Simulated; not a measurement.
# Quasi-random alloys: (Cd,Hg) by DFT and G0W0, part 2 of 3

Wanted: a short ladder of methods on each member of a series ((Cd,Hg); quasi-random alloys).

LDA, HSE06 and G0W0, plane waves, PAW. Known limits of the many-body steps: not at the basis limit; mesh may overstate the screening; no spin-orbit coupling; coarse k mesh.

So far. Step 4 (CdTe, x = 0 (Hg on 0 of 8 Cd sites): HSE06): The gap stands +1.15 eV against LDA. Step 5 (Cd3HgTe4, x = 0.25 (Hg on 2 of 8 Cd sites): LDA): In a supercell the zone is folded, so edges from different points of the primitive zone can meet at one k.

### 6. Cd3HgTe4, x = 0.25 (Hg on 2 of 8 Cd sites): HSE06

This step: DFT, HSE06, plane waves, PAW; PAW set soft_1.

input.yaml

```yaml
crystal:
  lattice:
    - [-0.0024948901, 6.4306354748, -6.4285358664]
    - [6.4281405847, 6.4281405847, 0.0]
    - [6.4306354748, -0.0024948901, -6.4285358664]
  atoms:
    - { symbol: Cd, position: [-0.0005952747, -2.74327e-05, 0.0006501402] }
    - { symbol: Cd, position: [-0.0005952747, 0.4999725673, 0.0006501402] }
    - { symbol: Hg, position: [0.4999720543, 0.5000279457, -2.79457e-05] }
    - { symbol: Hg, position: [0.4999720543, 2.79457e-05, -2.79457e-05] }
    - { symbol: Cd, position: [-0.0001275523, 0.5001275523, 0.4998724477] }
    - { symbol: Cd, position: [-0.0001275523, 0.0001275523, 0.4998724477] }
    - { symbol: Cd, position: [0.5006501402, -2.74327e-05, 0.4994047253] }
    - { symbol: Cd, position: [0.5006501402, 0.4999725673, 0.4994047253] }
    - { symbol: Te, position: [0.8762730686, 0.3745431647, 0.8746406019] }
    - { symbol: Te, position: [0.8762730686, 0.8745431647, 0.8746406019] }
    - { symbol: Te, position: [0.3741346947, 0.8758653053, 0.8741346947] }
    - { symbol: Te, position: [0.3741346947, 0.3758653053, 0.8741346947] }
    - { symbol: Te, position: [0.8750522673, 0.8749477327, 0.3750522673] }
    - { symbol: Te, position: [0.8750522673, 0.3749477327, 0.3750522673] }
    - { symbol: Te, position: [0.3746406019, 0.3745431647, 0.3762730686] }
    - { symbol: Te, position: [0.3746406019, 0.8745431647, 0.3762730686] }
kpoints:
  mp_grid: { grid: [2, 2, 2] }
hamiltonian:
  xc: hse06
  pseudopotentials: { kind: paw, paw: { folder: soft_1 } }
scf:
  occupations: { method: fermi_dirac, width: 0.03 }
  n_extra_bands: 9
output:
  eigenvalues: true
```

Run with:

```bash
> dft run input.yaml --threads 4 --pin off --max-ram 17510MiB --backend cpu --events-out ev --progress --plain --runs-dir out
```

Numbers of over 12 decimals in the logs are rounded to 6 here.

What it wrote:

```text
[...]
Crystal: 16 atoms, lattice volume = 531.679 Å³
Basis set: ecut = 420 eV, 10417 PW (Γ)
Bands: 153, of which v1, the nominal top of the filled ones, is band 144 counted from 1 (143 counted from 0)
Symmetry: 8 space group operations
[...]
k-points: 5 of 8
[...]
SCF iter   1: F=—  HF=-133004.942186 eV  |F-HF|=—  |Δ(HF+E_count)|=         —  Δρ=2.96e-2  dr2=9.09e0  ethr=1.00e-1  ⟨swp⟩=6.0  Hψ=1838  notcnv=0
[...]
Fermi energy:    8.240302 eV
[...]
--- Band table (eV; the first three rows and the last of 5) ---
  k-point 0: bands = [... 140 lower, 6.7683, 7.6299, 7.6325, 7.6459, 8.8106, 9.6179, 9.8482, 10.2109, ... 5 higher]
  k-point 1: bands = [... 140 lower, 7.0207, 7.0211, 7.2136, 7.2254, 9.9064, 10.3866, 10.7772, 11.2140, ... 5 higher]
  k-point 2: bands = [... 140 lower, 7.1210, 7.1210, 7.1224, 7.1224, 10.0816, 10.0816, 10.9772, 10.9772, ... 5 higher]
  k-point 4: bands = [... 140 lower, 6.6114, 6.6153, 6.7269, 6.7777, 10.7564, 11.1465, 11.3225, 11.4764, ... 5 higher]
[key lines of the parts left out:]
Free energy (F): -133069.366345 eV
```

The job ended after 2.7 min (4 threads of Arm Neoverse V1, shared host; peak memory 7 GiB).

This step gave:

- gap: 1.165 eV
- valence top at: k = Γ
- conduction bottom at: k = Γ
- least direct gap: 1.165 eV

The gap stands +1.05 eV against LDA.

### 7. CdHgTe2, x = 0.5 (Hg on 4 of 8 Cd sites): LDA

This step: DFT, LDA, plane waves, PAW; PAW set soft_1.

input.yaml

```yaml
crystal:
  lattice:
    - [-0.0012131997, 6.4436093063, -6.4459413053]
    - [6.4459413053, 6.4436093063, 0.0012131997]
    - [6.4447281056, 0.0, -6.4447281056]
  atoms:
    - { symbol: Hg, position: [3.8481e-05, 3.8481e-05, -3.8481e-05] }
    - { symbol: Hg, position: [0.0001304399, 0.5001304399, -0.0003055954] }
    - { symbol: Hg, position: [0.500038481, 0.500038481, -3.8481e-05] }
    - { symbol: Cd, position: [0.4999352996, -6.47004e-05, 0.0005833936] }
    - { symbol: Cd, position: [-6.47004e-05, 0.4999352996, 0.4995460072] }
    - { symbol: Cd, position: [0.0001683917, 0.0001683917, 0.4998316083] }
    - { symbol: Hg, position: [0.5001304399, 0.0001304399, 0.5000447156] }
    - { symbol: Cd, position: [0.5001683917, 0.5001683917, 0.4998316083] }
    - { symbol: Te, position: [0.8752820802, 0.3752820802, 0.8740753663] }
    - { symbol: Te, position: [0.874150407, 0.8757365819, 0.8743602128] }
    - { symbol: Te, position: [0.3752820802, 0.8752820802, 0.8753604733] }
    - { symbol: Te, position: [0.3757365819, 0.374150407, 0.8743602128] }
    - { symbol: Te, position: [0.8757365819, 0.874150407, 0.3757527983] }
    - { symbol: Te, position: [0.8745583186, 0.3745583186, 0.3760577116] }
    - { symbol: Te, position: [0.374150407, 0.3757365819, 0.3757527983] }
    - { symbol: Te, position: [0.3745583186, 0.8745583186, 0.3748256512] }
kpoints:
  mp_grid: { grid: [4, 4, 4] }
  band_path:
    path:
      - [[0.0, 0.0, 0.0], [0.5, 0.0, 0.0]]
      - [[0.0, 0.5, 0.0], [0.0, 0.0, 0.0], [0.0, 0.0, 0.5]]
      - [[0.5, 0.5, 0.5], [0.0, 0.0, 0.0]]
    npoints: 10
hamiltonian:
  xc: lda
  pseudopotentials: { kind: paw, paw: { folder: soft_1 }, xc_functional: pbe }
scf:
  occupations: { method: fermi_dirac, width: 0.02 }
  n_extra_bands: 9
output:
  eigenvalues: true
  write_density: true
  write_potential: true
  elf: true
  volumetric_format: npy
```

What it wrote:

```text
[...]
Crystal: 16 atoms, lattice volume = 535.466 Å³
Basis set: ecut = 420 eV, 10445 PW (Γ)
Bands: 153, of which v1, the nominal top of the filled ones, is band 144 counted from 1 (143 counted from 0)
Symmetry: 4 space group operations
[...]
k-points: 18 of 64 (time reversal used)
[...]
--- Band table (eV; the first three rows and the last of 18) ---
  k-point 0: bands = [... 140 lower, 7.1105, 7.7182, 7.9488, 7.9565, 7.9595, 8.6774, 8.9721, 9.0618, ... 5 higher]
  k-point 1: bands = [... 140 lower, 7.1465, 7.1571, 7.7974, 7.7989, 8.8217, 9.1138, 9.6496, 9.6985, ... 5 higher]
  k-point 2: bands = [... 140 lower, 7.3681, 7.3725, 7.5249, 7.5292, 9.0359, 9.3263, 10.1870, 10.1913, ... 5 higher]
  k-point 17: bands = [... 140 lower, 6.9788, 7.0130, 7.0171, 7.0813, 10.0778, 10.1460, 10.1966, 10.3870, ... 5 higher]
[key lines of the parts left out:]
SCF converged after 10 iterations
Free energy (F): -141189.992953 eV
Fermi energy:    7.969067 eV
```

It took 2.4 min on 4 threads; peak memory 3.6 GiB; 9.4 min of CPU time.

Numbers from this step:

| Quantity | Value |
| --- | --- |
| gap | 0.002913 eV |
| valence top at | Γ |
| conduction bottom at | Γ |
| least direct gap | 0.002913 eV |

In a supercell the zone is folded, so edges from different points of the primitive zone can meet at one k.

The electronic bands at the labelled points (eV, zero at the top of the highest nominally filled band):

```
    point  band 141  band 142  band 143  band 144  band 145  band 146  band 147  band 148
        Γ     -0.85     -0.24     -0.01      0.00      0.00      0.72      1.02      1.11
  halfway     -0.80     -0.79     -0.17     -0.16      0.94      1.06      1.63      1.79
        X     -0.51     -0.51     -0.50     -0.50      1.22      1.22      2.17      2.17
jump to Y     -0.51     -0.51     -0.50     -0.50      1.22      1.22      2.17      2.17
  halfway     -0.80     -0.79     -0.17     -0.16      0.94      1.06      1.63      1.79
        Γ     -0.85     -0.24     -0.01      0.00      0.00      0.72      1.02      1.11
  halfway     -0.81     -0.80     -0.16     -0.16      0.87      1.16      1.69      1.74
        Z     -0.59     -0.58     -0.43     -0.43      1.08      1.37      2.23      2.23
jump to R     -0.59     -0.58     -0.43     -0.43      1.08      1.37      2.23      2.23
  halfway     -0.81     -0.80     -0.16     -0.16      0.87      1.16      1.69      1.74
        Γ     -0.85     -0.24     -0.01      0.00      0.00      0.72      1.02      1.11
```

Symmetry: Ima2, No. 46, orthorhombic system. Conventional cell: a = 9.118 Å, b = 9.114 Å, c = 12.887 Å, α = 90.00°, β = 90.00°, γ = 90.00°. Hg has 4 Te at 2.79 to 2.80 Å nearest. Nearest to Hg lie 4 Te at 2.79 to 2.80 Å. Nearest to Cd lie 4 Te at 2.78 to 2.79 Å. Nearest to Cd lie 4 Te at 2.79 Å. Nearest to Te lie 1 Cd at 2.79 Å and 3 Hg at 2.79 Å. Nearest to Te lie 2 Cd at 2.79 Å and 2 Hg at 2.80 Å. It derives from CdTe. Farther neighbours and most contacts between anions are not listed.

The structure was relaxed with LDA.

### 8. CdHgTe2, x = 0.5 (Hg on 4 of 8 Cd sites): HSE06

This step: DFT, HSE06, plane waves, PAW; PAW set soft_1.

Edit input.yaml of step 7 so:

```diff
@@ -23,14 +23,8 @@
 kpoints:
-  mp_grid: { grid: [4, 4, 4] }
-  band_path:
-    path:
-      - [[0.0, 0.0, 0.0], [0.5, 0.0, 0.0]]
-      - [[0.0, 0.5, 0.0], [0.0, 0.0, 0.0], [0.0, 0.0, 0.5]]
-      - [[0.5, 0.5, 0.5], [0.0, 0.0, 0.0]]
-    npoints: 10
+  mp_grid: { grid: [2, 2, 2] }
 hamiltonian:
-  xc: lda
-  pseudopotentials: { kind: paw, paw: { folder: soft_1 }, xc_functional: pbe }
+  xc: hse06
+  pseudopotentials: { kind: paw, paw: { folder: soft_1 } }
 scf:
-  occupations: { method: fermi_dirac, width: 0.02 }
+  occupations: { method: fermi_dirac, width: 0.03 }
   n_extra_bands: 9
@@ -38,5 +32 @@
   eigenvalues: true
-  write_density: true
-  write_potential: true
-  elf: true
-  volumetric_format: npy
```

What it wrote:

```text
[...]
Crystal: 16 atoms, lattice volume = 535.466 Å³
Basis set: ecut = 420 eV, 10445 PW (Γ)
Bands: 153, of which v1, the nominal top of the filled ones, is band 144 counted from 1 (143 counted from 0)
Symmetry: 4 space group operations
[...]
k-points: 5 of 8
[...]
SCF iter   1: F=—  HF=-144126.447559 eV  |F-HF|=—  |Δ(HF+E_count)|=         —  Δρ=3.08e-2  dr2=1.12e1  ethr=1.00e-1  ⟨swp⟩=6.2  Hψ=1820  notcnv=0
[...]
Fermi energy:    8.242166 eV
[...]
--- Band table (eV; the first three rows and the last of 5) ---
  k-point 0: bands = [... 140 lower, 6.9405, 7.8283, 7.8369, 7.8389, 8.6163, 9.4277, 9.7427, 9.8614, ... 5 higher]
  k-point 1: bands = [... 140 lower, 7.2045, 7.2092, 7.3852, 7.3898, 9.8073, 10.1444, 10.9251, 10.9285, ... 5 higher]
  k-point 2: bands = [... 140 lower, 7.2943, 7.2943, 7.3061, 7.3061, 9.9655, 9.9655, 10.8533, 10.8533, ... 5 higher]
  k-point 4: bands = [... 140 lower, 6.7963, 6.8309, 6.8347, 6.9080, 10.8269, 10.9418, 10.9519, 11.2072, ... 5 higher]
[key lines of the parts left out:]
Free energy (F): -144189.082182 eV
```

Wall time 2.9 min (4 threads); peak memory 7.1 GiB; 11 min of CPU time.

Numbers from this step:

```
gap                  : 0.7774 eV
valence top at       : k = Γ
conduction bottom at : k = Γ
least direct gap     : 0.7774 eV
```

The gap stands +0.77 eV against LDA.

### 9. CdHg3Te4, x = 0.75 (Hg on 6 of 8 Cd sites): LDA

This step: DFT, LDA, plane waves, PAW; PAW set soft_1.

input.yaml

```yaml
crystal:
  lattice:
    - [0.0021437101, 6.4289626483, -6.4309437618]
    - [6.4309437618, 6.4289626483, -0.0021437101]
    - [6.4330874719, 0.0, -6.4330874719]
  atoms:
    - { symbol: Hg, position: [-5.66866e-05, -1.62106e-05, 3.64486e-05] }
    - { symbol: Cd, position: [-0.0003175805, 0.4996824195, 0.0003175805] }
    - { symbol: Hg, position: [0.4999837894, 0.4999433134, 3.64486e-05] }
    - { symbol: Hg, position: [0.5000994894, 9.94894e-05, -9.94894e-05] }
    - { symbol: Cd, position: [-0.0003175805, 0.4996824195, 0.5003175805] }
    - { symbol: Hg, position: [-5.66866e-05, -1.62106e-05, 0.5000364486] }
    - { symbol: Hg, position: [0.5000994894, 9.94894e-05, 0.4999005106] }
    - { symbol: Hg, position: [0.4999837894, 0.4999433134, 0.5000364486] }
    - { symbol: Te, position: [0.8756809558, 0.3756809558, 0.8743190442] }
    - { symbol: Te, position: [0.8754092363, 0.8740579713, 0.8752663962] }
    - { symbol: Te, position: [0.3751428247, 0.8751428247, 0.8748571753] }
    - { symbol: Te, position: [0.3740579713, 0.3754092363, 0.8752663962] }
    - { symbol: Te, position: [0.8754092363, 0.8740579713, 0.3752663962] }
    - { symbol: Te, position: [0.8756809558, 0.3756809558, 0.3743190442] }
    - { symbol: Te, position: [0.3740579713, 0.3754092363, 0.3752663962] }
    - { symbol: Te, position: [0.3751428247, 0.8751428247, 0.3748571753] }
kpoints:
  mp_grid: { grid: [4, 4, 4] }
  band_path:
    path:
      - [[0.0, 0.0, 0.0], [0.5, 0.0, 0.0]]
      - [[0.0, 0.5, 0.0], [0.0, 0.0, 0.0], [0.0, 0.0, 0.5]]
      - [[0.5, 0.5, 0.5], [0.0, 0.0, 0.0]]
    npoints: 10
hamiltonian:
  xc: lda
  pseudopotentials: { kind: paw, paw: { folder: soft_1 }, xc_functional: pbe }
scf:
  occupations: { method: fermi_dirac, width: 0.02 }
  n_extra_bands: 9
output:
  eigenvalues: true
  write_density: true
  write_potential: true
  elf: true
  volumetric_format: npy
```

What it wrote:

```text
[...]
Crystal: 16 atoms, lattice volume = 531.766 Å³
Basis set: ecut = 420 eV, 10417 PW (Γ)
Bands: 153, of which v1, the nominal top of the filled ones, is band 144 counted from 1 (143 counted from 0)
Symmetry: 8 space group operations
[...]
k-points: 18 of 64 (time reversal used)
[...]
--- Band table (eV; the first three rows and the last of 18) ---
  k-point 0: bands = [... 140 lower, 7.4320, 7.7872, 8.3536, 8.3551, 8.3609, 9.0030, 9.0034, 9.3066, ... 5 higher]
  k-point 1: bands = [... 140 lower, 7.5015, 7.5092, 8.1832, 8.1837, 9.1128, 9.2058, 9.8409, 9.9491, ... 5 higher]
  k-point 2: bands = [... 140 lower, 7.8169, 7.8169, 7.8193, 7.8193, 9.3385, 9.3385, 10.4884, 10.4884, ... 5 higher]
  k-point 17: bands = [... 140 lower, 7.3139, 7.3404, 7.3939, 7.3994, 10.3356, 10.4021, 10.5124, 10.5191, ... 5 higher]
[key lines of the parts left out:]
SCF converged after 10 iterations
Free energy (F): -152001.275155 eV
Fermi energy:    8.370507 eV
```

It took 2.5 min on 4 threads; peak memory 3.5 GiB; 9.8 min of CPU time.

This step gave:

* gap: 0.005773 eV
* valence top at: Γ
* conduction bottom at: Γ
* least direct gap: 0.005773 eV

In a supercell the zone is folded, so edges from different points of the primitive zone can meet at one k.

The electronic bands at the labelled points (eV, zero at the top of the highest nominally filled band):

```
    point  band 141  band 142  band 143  band 144  band 145  band 146  band 147  band 148
        Γ     -0.92     -0.57      0.00      0.00      0.01      0.65      0.65      0.95
  halfway     -0.86     -0.86     -0.17     -0.17      0.68      0.93      1.49      1.65
        X     -0.62     -0.61     -0.47     -0.46      0.86      1.11      2.06      2.20
jump to Y     -0.62     -0.61     -0.47     -0.46      0.86      1.11      2.06      2.20
  halfway     -0.86     -0.86     -0.17     -0.17      0.68      0.93      1.49      1.65
        Γ     -0.92     -0.57      0.00      0.00      0.01      0.65      0.65      0.95
  halfway     -0.85     -0.85     -0.17     -0.17      0.76      0.85      1.49      1.59
        Z     -0.54     -0.54     -0.54     -0.54      0.98      0.98      2.13      2.13
jump to R     -0.54     -0.54     -0.54     -0.54      0.98      0.98      2.13      2.13
  halfway     -0.85     -0.85     -0.17     -0.17      0.76      0.85      1.49      1.59
        Γ     -0.92     -0.57      0.00      0.00      0.01      0.65      0.65      0.95
```

It takes space group Amm2 (No. 38, orthorhombic). The conventional cell has a = 4.549 Å, b = 9.092 Å, c = 12.858 Å, α = 90.00°, β = 90.00°, γ = 90.00°. Nearest to Hg lie 4 Te at 2.79 Å. Cd has 4 Te at 2.78 Å nearest. Hg has 4 Te at 2.78 to 2.79 Å nearest. Te has 2 Cd at 2.78 Å and 2 Hg at 2.79 Å nearest. Nearest to Te lie 1 Cd at 2.78 Å and 3 Hg at 2.79 Å. Nearest to Te lie 4 Hg at 2.78 to 2.79 Å. It derives from CdTe. Farther neighbours and most contacts between anions are not listed.

The structure was relaxed with LDA.

### 10. CdHg3Te4, x = 0.75 (Hg on 6 of 8 Cd sites): HSE06

This step: DFT, HSE06, plane waves, PAW; PAW set soft_1.

Edit input.yaml of step 9 so:

```diff
@@ -23,14 +23,8 @@
 kpoints:
-  mp_grid: { grid: [4, 4, 4] }
-  band_path:
-    path:
-      - [[0.0, 0.0, 0.0], [0.5, 0.0, 0.0]]
-      - [[0.0, 0.5, 0.0], [0.0, 0.0, 0.0], [0.0, 0.0, 0.5]]
-      - [[0.5, 0.5, 0.5], [0.0, 0.0, 0.0]]
-    npoints: 10
+  mp_grid: { grid: [2, 2, 2] }
 hamiltonian:
-  xc: lda
-  pseudopotentials: { kind: paw, paw: { folder: soft_1 }, xc_functional: pbe }
+  xc: hse06
+  pseudopotentials: { kind: paw, paw: { folder: soft_1 } }
 scf:
-  occupations: { method: fermi_dirac, width: 0.02 }
+  occupations: { method: fermi_dirac, width: 0.03 }
   n_extra_bands: 9
@@ -38,5 +32 @@
   eigenvalues: true
-  write_density: true
-  write_potential: true
-  elf: true
-  volumetric_format: npy
```

What it wrote:

```text
[...]
Crystal: 16 atoms, lattice volume = 531.766 Å³
Basis set: ecut = 420 eV, 10417 PW (Γ)
Bands: 153, of which v1, the nominal top of the filled ones, is band 144 counted from 1 (143 counted from 0)
Symmetry: 8 space group operations
[...]
k-points: 5 of 8
[...]
SCF iter   1: F=—  HF=-155246.721064 eV  |F-HF|=—  |Δ(HF+E_count)|=         —  Δρ=2.82e-2  dr2=9.23e0  ethr=1.00e-1  ⟨swp⟩=6.0  Hψ=1801  notcnv=0
[...]
Fermi energy:    8.481116 eV
[...]
--- Band table (eV; the first three rows and the last of 5) ---
  k-point 0: bands = [... 140 lower, 7.2662, 8.2493, 8.2496, 8.2561, 8.6774, 9.7582, 9.7598, 10.0864, ... 5 higher]
  k-point 1: bands = [... 140 lower, 7.6757, 7.6757, 7.6781, 7.6781, 10.1127, 10.1127, 11.2275, 11.2275, ... 5 higher]
  k-point 2: bands = [... 140 lower, 7.5812, 7.5896, 7.7597, 7.7638, 9.9668, 10.2624, 11.1510, 11.3003, ... 5 higher]
  k-point 4: bands = [... 140 lower, 7.1271, 7.1624, 7.2289, 7.2343, 11.0587, 11.1510, 11.3131, 11.3204, ... 5 higher]
[key lines of the parts left out:]
Free energy (F): -155308.679348 eV
```

The job ended after 3.2 min (4 threads; peak memory 7.1 GiB; 12 min of CPU time).

This step gave:

| Item | Value |
| --- | --- |
| gap | 0.4213 eV |
| valence top at | k = Γ |
| conduction bottom at | k = Γ |
| least direct gap | 0.4213 eV |

The gap stands +0.42 eV against LDA.

(Part 2 of 3 ends here.)

[Paths, hosts, dates, memory and timing lines, banners, echoed tables and standing remarks are left out of the program output.]

[Logs are printed without paths, hosts, clocks, repeated set-up lines and the standing remarks that a program may print on its own settings, such as how far it seeks lower states.]

[Runs of the session that timed out or met a known fault of the program may be left out.]

[Cells called generated may have been cut or substituted from an entry of the Crystallography Open Database or the Materials Project.]

[Hosts, paths, dates, database ids (printed as entryN), source tags and the programs' standing remarks are cut or masked in the printed files.]
